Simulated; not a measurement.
**Mo2CO2 monolayer: from the cell to its phonons**

How does Mo2CO2 monolayer vibrate, and is this structure a minimum?

Main program and level: unnamed code; DFT LDA, scalar-relativistic, plane waves, PAW.

Report form: the programs' logs are mostly left out.

## 1. The structure

The cell holds 5 atoms: 1 C, 2 Mo and 2 O. Cell: a = 2.950 Å, b = 2.950 Å, c = 20.000 Å, α = 90.0°, β = 90.0°, γ = 120.0°. Vacuum lies along c.

## 2. Coarse relaxation

The start is far from rest, so a relaxation with loose tolerances brings it close first.

The program solves this slab on a cell height of its own, 32.6 Å, in place of the one typed.

The input, input.yaml:

```yaml
crystal:
  lattice:
    - [2.95, 0.0, 0.0]
    - [-1.475, 2.55477, 0.0]
    - [0.0, 0.0, 20.0]
  atoms:
    - { symbol: C, position: [0.0, 0.0, 0.5] }
    - { symbol: Mo, position: [0.333333, 0.666667, 0.56] }
    - { symbol: Mo, position: [0.666667, 0.333333, 0.44] }
    - { symbol: O, position: [0.666667, 0.333333, 0.61] }
    - { symbol: O, position: [0.333333, 0.666667, 0.39] }
  periodic: [true, true, false]
kpoints:
  mp_grid: { grid: [9, 9, 1] }
hamiltonian:
  xc: lda
scf:
  occupations: { method: gaussian, width: 0.1 }
output:
  forces: true
  stress: true
  eigenvalues: true
relax:
  adjacent_minimum: "off"
  f_tol: 0.05
  max_steps: 80
  cell: { stress_2d_tol: 0.02 }
```

Run with:

```sh
$ dft run input.yaml --threads 8 --pin off --max-ram 14336MiB --backend cpu --events-out ev --progress --plain --runs-dir out
```

It took 12 s on 8 threads of Arm Neoverse V2, shared host; peak memory 0.73 GiB.

This run has no spin polarisation, although Mo can carry a moment.

Step by step:

| step | energy less that of the first step (eV) | largest force component (eV/Å) | volume (Å³) |
| --- | --- | --- | --- |
| 1 | 0.0000 | 2.2483 | 245.69 |
| 2 | -0.3713 | 1.5046 | 257.21 |
| 3 | -0.4460 | 0.2145 | 267.24 |
| 4 | -0.4758 | 0.2326 | 262.00 |
| 5 | -0.4786 | 0.0266 | 261.65 |
| 6 | -0.4787 | 0.0017 | 261.57 |
| 7 | -0.4787 | 0.0000 | 261.56 |
| 8* | -0.5004 | 0.0013 | 261.56 |
| 9 | -0.5002 | 0.0012 | 262.14 |
| 10 | -0.5001 | 0.0002 | 262.18 |
| 11* | -0.5007 | 0.0001 | 262.18 |

Relaxation steps marked * repeat the geometry before them on a plane-wave basis chosen anew for their cell, so energy and pressure can jump there.

The run keeps the 12 symmetry operations that it works with, so distortions that break them were not tested.

| cell as run | before | after | change |
| --- | --- | --- | --- |
| a (Å) | 2.950 | 3.047 | +3.3 % |
| b (Å) | 2.950 | 3.047 | +3.3 % |

The atoms that moved most (Å, along periodic axes as changes of fractional coordinates times the final cell, across vacuum about the mean position):

| atom | dx | dy | dz | length |
| --- | --- | --- | --- | --- |
| Mo3 | 0.000 | 0.000 | 0.093 | 0.093 |
| Mo2 | 0.000 | 0.000 | -0.093 | 0.093 |

Final coordinates:

```xyz
5
Lattice="3.0474 0.0000 0.0000 -1.5237 2.6391 0.0000 0.0000 0.0000 32.6000" Properties=species:S:1:pos:R:3
C     0.0000    0.0000   10.0000
Mo    0.0000    1.7594   11.1073
Mo    1.5237    0.8797    8.8927
O     1.5237    0.8797   12.2004
O     0.0000    1.7594    7.7996
```

This step gave:

- gap on the k-mesh: 0 eV
- area per atom: 1.608 Å²

The relaxation ends with a largest force component of 1.4e-4 eV/Å.

## 3. Relaxation

Harmonic phonons are second derivatives at a point where the forces vanish, and they are wanted at zero stress, so atoms and cell are relaxed first.

The input, input.yaml:

```yaml
crystal:
  lattice:
    - [3.0473908022, 0.0, 0.0]
    - [-1.5236954011, 2.6391178499, 0.0]
    - [0.0, 0.0, 32.6]
  atoms:
    - { symbol: C, position: [0.0, 0.0, 0.3067484663] }
    - { symbol: Mo, position: [0.3333333333, 0.6666666667, 0.3407158599] }
    - { symbol: Mo, position: [0.6666666667, 0.3333333333, 0.2727810726] }
    - { symbol: O, position: [0.6666666667, 0.3333333333, 0.3742467269] }
    - { symbol: O, position: [0.3333333333, 0.6666666667, 0.2392502056] }
  periodic: [true, true, false]
kpoints:
  mp_grid: { grid: [15, 15, 1] }
hamiltonian:
  xc: lda
scf:
  occupations: { method: gaussian, width: 0.1 }
output:
  forces: true
  stress: true
  eigenvalues: true
  write_density: true
  write_potential: true
  elf: true
  volumetric_format: npy
relax:
  adjacent_minimum: "off"
  f_tol: 0.005
  max_steps: 80
  cell: { stress_2d_tol: 0.02 }
```

Elapsed: 11 s, on 8 threads; peak memory 0.84 GiB.

Little changed from the start: no atom moved by 0.005 Å and no cell edge by 0.1 %.

This step gave:

```
area per atom : 1.609 Å²
```

Electrostatic potential energy in the ac plane at fractional y = 0.333, with atoms of Mo and O within 0.2 Å of it. With pseudopotentials it is smooth inside the atoms' cores, unlike the true potential.

Ten even steps from '_' (-38 eV) to '@' (0 eV), each cell a mean:
```
@@@@@@@@@@@@@@@@@@@@@@@@@@@@@@@@
@@@@@@@@@@@@@@@@@@@@@@@@@@@@@@@@
@@@@@@@@@@@@@@@@@@@@@@@@@@@@@@@@
@@@@@@@@@@@@@@@@@@@@@@@@@@@@@@@@
@@@@@@@@@@@@@@@@@@@@@@@@@@@@@@@@
@@@@@@@@@@@@@@@@@@@@@@@@@@@@@@@@
@@@@@@@@@@@@@@@@@@@@@@@@@@@@@@@@
@@@@@@@@@@@@@@@@@@@@@@@@@@@@@@@@
@@@@@@@@@@@@@@@@@@@@@@@@@@@@@@@@
@@@@@@@@@@@@@@@@@@@@@@@@@@@@@@@@
@@@@@@@@@@@@@@@@@@@@@@@@@@@@@@@@
@@@@@@@@@@@@@@@@@@@@@@@@@@@@@@@@
@@@@@@@@@@@@@@@@@@@@@@@@@@@@@@@@
@@@@@@@@@@@@@@@@@@@@@@@@@@@@@@@@
@@@@@@@@@@@@@@%%**========++##@@
++====--==++****++========++****
****************++++++++++++****
++########**--________________::
@@@@@@@@@@@@@@%%%%%%######%%%%%%
@@@@@@@@@@@@@@@@@@@@@@@@@@@@@@@@
@@@@@@@@@@@@@@@@@@@@@@@@@@@@@@@@
@@@@@@@@@@@@@@@@@@@@@@@@@@@@@@@@
@@@@@@@@@@@@@@@@@@@@@@@@@@@@@@@@
@@@@@@@@@@@@@@@@@@@@@@@@@@@@@@@@
```
Columns run along a (3.0 Å; values clipped at the 3rd and 97th percentile), rows up along c (32.6 Å). Atoms in or near the plane, at fractional coordinates: Mo at (0.67, 0.27), O at (0.67, 0.37).

Valence density in the ac plane at fractional y = 0.333, with atoms of Mo and O within 0.2 Å of it. It is the smooth field of the valence electrons, not physical close to the nuclei.

Values in e/Å³, 24 rows by 16 columns, each cell a mean:
```
0.0 0.0 0.0 0.0 0.0 0.0 0.0 0.0 0.0 0.0 0.0 0.0 0.0 0.0 0.0 0.0
0.0 0.0 0.0 0.0 0.0 0.0 0.0 0.0 0.0 0.0 0.0 0.0 0.0 0.0 0.0 0.0
0.0 0.0 0.0 0.0 0.0 0.0 0.0 0.0 0.0 0.0 0.0 0.0 0.0 0.0 0.0 0.0
0.0 0.0 0.0 0.0 0.0 0.0 0.0 0.0 0.0 0.0 0.0 0.0 0.0 0.0 0.0 0.0
0.0 0.0 0.0 0.0 0.0 0.0 0.0 0.0 0.0 0.0 0.0 0.0 0.0 0.0 0.0 0.0
0.0 0.0 0.0 0.0 0.0 0.0 0.0 0.0 0.0 0.0 0.0 0.0 0.0 0.0 0.0 0.0
0.0 0.0 0.0 0.0 0.0 0.0 0.0 0.0 0.0 0.0 0.0 0.0 0.0 0.0 0.0 0.0
0.0 0.0 0.0 0.0 0.0 0.0 0.0 0.0 0.0 0.0 0.0 0.0 0.0 0.0 0.0 0.0
0.0 0.0 0.0 0.0 0.0 0.0 0.0 0.0 0.0 0.0 0.0 0.0 0.0 0.0 0.0 0.0
0.0 0.0 0.0 0.0 0.0 0.0 0.0 0.0 0.0 0.0 0.0 0.0 0.0 0.0 0.0 0.0
0.0 0.0 0.0 0.0 0.0 0.0 0.0 0.0 0.0 0.0 0.0 0.0 0.0 0.0 0.0 0.0
0.0 0.0 0.0 0.0 0.0 0.0 0.0 0.0 0.0 0.0 0.0 0.0 0.0 0.0 0.0 0.0
0.0 0.0 0.0 0.0 0.0 0.0 0.0 0.0 0.0 0.0 0.0 0.0 0.0 0.0 0.0 0.0
0.0 0.0 0.0 0.0 0.0 0.0 0.0 0.0 0.0 0.0 0.0 0.0 0.0 0.0 0.0 0.0
0.1 0.1 0.1 0.1 0.1 0.1 0.2 0.5 1.1 2.1 2.9 3.0 2.4 1.4 0.6 0.3
0.5 0.6 0.7 0.7 0.7 0.6 0.5 0.6 1.0 1.6 2.1 2.2 1.8 1.2 0.7 0.5
0.5 0.6 0.7 0.7 0.6 0.6 0.5 0.5 0.6 0.8 1.0 1.0 0.9 0.7 0.5 0.5
0.5 0.4 0.4 0.4 0.4 0.5 0.8 1.7 3.3 4.7 5.3 5.4 5.0 3.8 2.2 1.0
0.2 0.2 0.3 0.3 0.3 0.2 0.2 0.1 0.1 0.2 0.2 0.2 0.2 0.1 0.1 0.2
0.0 0.0 0.0 0.0 0.0 0.0 0.0 0.0 0.0 0.0 0.0 0.0 0.0 0.0 0.0 0.0
0.0 0.0 0.0 0.0 0.0 0.0 0.0 0.0 0.0 0.0 0.0 0.0 0.0 0.0 0.0 0.0
0.0 0.0 0.0 0.0 0.0 0.0 0.0 0.0 0.0 0.0 0.0 0.0 0.0 0.0 0.0 0.0
0.0 0.0 0.0 0.0 0.0 0.0 0.0 0.0 0.0 0.0 0.0 0.0 0.0 0.0 0.0 0.0
0.0 0.0 0.0 0.0 0.0 0.0 0.0 0.0 0.0 0.0 0.0 0.0 0.0 0.0 0.0 0.0
```
Columns run along a (3.0 Å), rows up along c (32.6 Å). Atoms in or near the plane, at fractional coordinates: Mo at (0.67, 0.27), O at (0.67, 0.37).

ELF in the ac plane at fractional y = 0.333, with atoms of Mo and O within 0.2 Å of it. It is the smooth field of the valence electrons, not physical close to the nuclei.

Ten even steps from '0' (0.00) to '9' (0.74), each cell a mean:
```
0000000000000000
0000000000000000
0000000000000000
0000000000000000
0000000000000000
0000000000000000
0000000000000000
0000000000000000
0000000000000000
0000000000000000
0000000000000000
0000000000000000
0000000000000000
0000000011111100
4100136899999997
2333333566666654
5666654333444334
2344323689878974
4677653211111112
0000000000000000
0000000000000000
0000000000000000
0000000000000000
0000000000000000
```
Columns run along a (3.0 Å), rows up along c (32.6 Å). Atoms in or near the plane, at fractional coordinates: Mo at (0.67, 0.27), O at (0.67, 0.37).

## 4. Tight relaxation

Phonons need a cell at rest on their own settings, so the relaxation is repeated with tight tolerances on forces and stress, using the mesh and the filling of the phonon run that follows.

The input, input.yaml:

```yaml
crystal:
  lattice:
    - [3.0482313973, 0.0, 0.0]
    - [-1.5241156986, 2.6398458267, 0.0]
    - [0.0, 0.0, 32.6]
  atoms:
    - { symbol: C, position: [0.0, 0.0, 0.3067484663] }
    - { symbol: Mo, position: [0.3333333333, 0.6666666667, 0.3407464831] }
    - { symbol: Mo, position: [0.6666666667, 0.3333333333, 0.2727504494] }
    - { symbol: O, position: [0.6666666667, 0.3333333333, 0.3741793968] }
    - { symbol: O, position: [0.3333333333, 0.6666666667, 0.2393175357] }
  periodic: [true, true, false]
kpoints:
  mp_grid: { grid: [18, 18, 1] }
hamiltonian:
  xc: lda
scf:
  occupations: { method: methfessel_paxton, width: 0.15 }
output:
  forces: true
  stress: true
  eigenvalues: true
  write_density: true
  write_potential: true
  elf: true
  volumetric_format: npy
relax:
  adjacent_minimum: "off"
  f_tol: 0.001
  max_steps: 60
  cell: { stress_2d_tol: 0.002 }
```

It took 21 s on 8 threads; peak memory 0.85 GiB; 2.6 min of CPU time.

Little changed from the start: no atom moved by 0.005 Å and no cell edge by 0.1 %.

Numbers from this step:

| Quantity | Value |
| --- | --- |
| area per atom | 1.608 Å² |

Valence density in the ac plane at fractional y = 0.333, with atoms of Mo and O within 0.2 Å of it. It is the smooth field of the valence electrons, not physical close to the nuclei.

Ten steps, logarithmic in the rise over the least value, from '_' (0.0 e/Å³) to '@' (5.4 e/Å³), each cell a mean:
```
________________________________
________________________________
________________________________
________________________________
________________________________
________________________________
________________________________
________________________________
________________________________
________________________________
________________________________
________________________________
________________________________
________________________________
::::......::--++**##%%%%%%##++==
++++++++++++++++**##%%%%##**++++
++++++++++++++++++********++++++
++==========++##%%@@@@@@@@@@%%**
----====------::::--------::::::
________________________________
________________________________
________________________________
________________________________
________________________________
```
Columns run along a (3.0 Å), rows up along c (32.6 Å). Atoms in or near the plane, at fractional coordinates: Mo at (0.67, 0.27), O at (0.67, 0.37).

Electrostatic potential energy in the ac plane at fractional y = 0.333, with atoms of Mo and O within 0.2 Å of it. With pseudopotentials it is smooth inside the atoms' cores, unlike the true potential.

Ten even steps from '_' (-38 eV) to '@' (0 eV), each cell a mean:
```
@@@@@@@@@@@@@@@@@@@@@@@@@@@@@@@@
@@@@@@@@@@@@@@@@@@@@@@@@@@@@@@@@
@@@@@@@@@@@@@@@@@@@@@@@@@@@@@@@@
@@@@@@@@@@@@@@@@@@@@@@@@@@@@@@@@
@@@@@@@@@@@@@@@@@@@@@@@@@@@@@@@@
@@@@@@@@@@@@@@@@@@@@@@@@@@@@@@@@
@@@@@@@@@@@@@@@@@@@@@@@@@@@@@@@@
@@@@@@@@@@@@@@@@@@@@@@@@@@@@@@@@
@@@@@@@@@@@@@@@@@@@@@@@@@@@@@@@@
@@@@@@@@@@@@@@@@@@@@@@@@@@@@@@@@
@@@@@@@@@@@@@@@@@@@@@@@@@@@@@@@@
@@@@@@@@@@@@@@@@@@@@@@@@@@@@@@@@
@@@@@@@@@@@@@@@@@@@@@@@@@@@@@@@@
@@@@@@@@@@@@@@@@@@@@@@@@@@@@@@@@
@@@@@@@@@@@@@@%%**========++##@@
++====--==++****++========++****
****************++++++++++++****
++########**--________________::
@@@@@@@@@@@@@@%%%%%%######%%%%%%
@@@@@@@@@@@@@@@@@@@@@@@@@@@@@@@@
@@@@@@@@@@@@@@@@@@@@@@@@@@@@@@@@
@@@@@@@@@@@@@@@@@@@@@@@@@@@@@@@@
@@@@@@@@@@@@@@@@@@@@@@@@@@@@@@@@
@@@@@@@@@@@@@@@@@@@@@@@@@@@@@@@@
```
Columns run along a (3.0 Å; values clipped at the 3rd and 97th percentile), rows up along c (32.6 Å). Atoms in or near the plane, at fractional coordinates: Mo at (0.67, 0.27), O at (0.67, 0.37).

ELF in the ac plane at fractional y = 0.333, with atoms of Mo and O within 0.2 Å of it. It is the smooth field of the valence electrons, not physical close to the nuclei.

Ten even steps from '_' (0.00) to '@' (0.74), each cell a mean:
```
________________________________
________________________________
________________________________
________________________________
________________________________
________________________________
________________________________
________________________________
________________________________
________________________________
________________________________
________________________________
________________________________
________________............____
==..____..--**%%@@@@@@@@@@@@@@##
::------------++************++==
++********++==------======----==
::--====--::--**%%@@%%##%%@@##==
==**####**++--::..............::
________________________________
________________________________
________________________________
________________________________
________________________________
```
Columns run along a (3.0 Å), rows up along c (32.6 Å). Atoms in or near the plane, at fractional coordinates: Mo at (0.67, 0.27), O at (0.67, 0.37).

The largest force component left is 0.046 meV/Å, within the tolerances set.

## 5. Modes at Γ

The zone centre comes first: it holds the modes that light can see, as far as symmetry allows. No field response is asked, since the mesh shows no gap.

The input, input.yaml:

```yaml
crystal:
  lattice:
    - [3.0473603928, 0.0, 0.0]
    - [-1.5236801964, 2.6390915146, 0.0]
    - [0.0, 0.0, 32.6]
  atoms:
    - { symbol: C, position: [0.0, 0.0, 0.3067484663] }
    - { symbol: Mo, position: [0.3333333333, 0.6666666667, 0.3407459856] }
    - { symbol: Mo, position: [0.6666666667, 0.3333333333, 0.2727509469] }
    - { symbol: O, position: [0.6666666667, 0.3333333333, 0.3742147815] }
    - { symbol: O, position: [0.3333333333, 0.6666666667, 0.239282151] }
  periodic: [true, true, false]
kpoints:
  mp_grid: { grid: [18, 18, 1] }
hamiltonian:
  xc: lda
scf:
  occupations: { method: methfessel_paxton, width: 0.15 }
output:
  eigenvalues: true
phonons:
  method: dfpt
```

Run time: 2.2 min. Hardware: 8 threads; peak memory 2.3 GiB; 17 min of CPU time.

This step gave:

| Property | Result |
| --- | --- |
| sum-rule residual before enforcement | 9.15e-5 eV/Å² |
| point group | -3m |
| highest optical mode at the zone centre (no LO-TO term) | 772.6 cm⁻¹ |
| lowest optical zone-centre mode | 175.8 cm⁻¹ |

Patterns of degenerate modes are one choice out of their space. The modes at Γ (shares of kinetic energy by element, %):

| mode | frequency (cm⁻¹) | symmetry | C % | Mo % | O % |
| --- | --- | --- | --- | --- | --- |
| 1 | 0.0 | acoustic | 5 | 81 | 14 |
| 2 | 0.0 | acoustic | 5 | 81 | 14 |
| 3 | 0.0 | acoustic | 5 | 81 | 14 |
| 4 | 175.8 | Eg | 0 | 95 | 5 |
| 5 | 175.8 | Eg | 0 | 95 | 5 |
| 6 | 276.0 | A1g | 0 | 86 | 14 |
| 7 | 336.3 | Eu | 0 | 15 | 85 |
| 8 | 336.3 | Eu | 0 | 15 | 85 |
| 9 | 380.2 | Eg | 0 | 5 | 95 |
| 10 | 380.2 | Eg | 0 | 5 | 95 |
| 11 | 542.1 | A2u | 5 | 17 | 78 |
| 12 | 557.4 | A1g | 0 | 14 | 86 |
| 13 | 657.8 | A2u | 90 | 1 | 9 |
| 14 | 772.6 | Eu | 95 | 4 | 1 |
| 15 | 772.6 | Eu | 95 | 4 | 1 |

Displacements in mode 5 (175.8 cm⁻¹), the largest set to 1:
```
C1   0.00  0.00  0.00
Mo2  1.00  0.03  0.00
Mo3 -1.00 -0.03  0.00
O4   0.57  0.01  0.00
O5  -0.57 -0.01  0.00
```

Displacements in mode 12 (557.4 cm⁻¹), the largest set to 1:
```
C1   0.00  0.00  0.00
Mo2  0.00  0.00  0.16
Mo3  0.00  0.00 -0.16
O4   0.00  0.00 -1.00
O5   0.00  0.00  1.00
```

Before it was imposed, the acoustic sum rule was missed by 9.1e-5 eV/Å². Small misses are needed for a sound result but don't prove that mesh and cutoff are converged. The lowest optical mode is real, 176 cm⁻¹.

(Part 1 of 2 ends here.)

[Logs are printed without paths, hosts, clocks, repeated set-up lines and the standing remarks that a program may print on its own settings, such as how far it seeks lower states.]

[Hosts, paths, dates, database ids (printed as entryN), source tags and the programs' standing remarks are cut or masked in the printed files.]
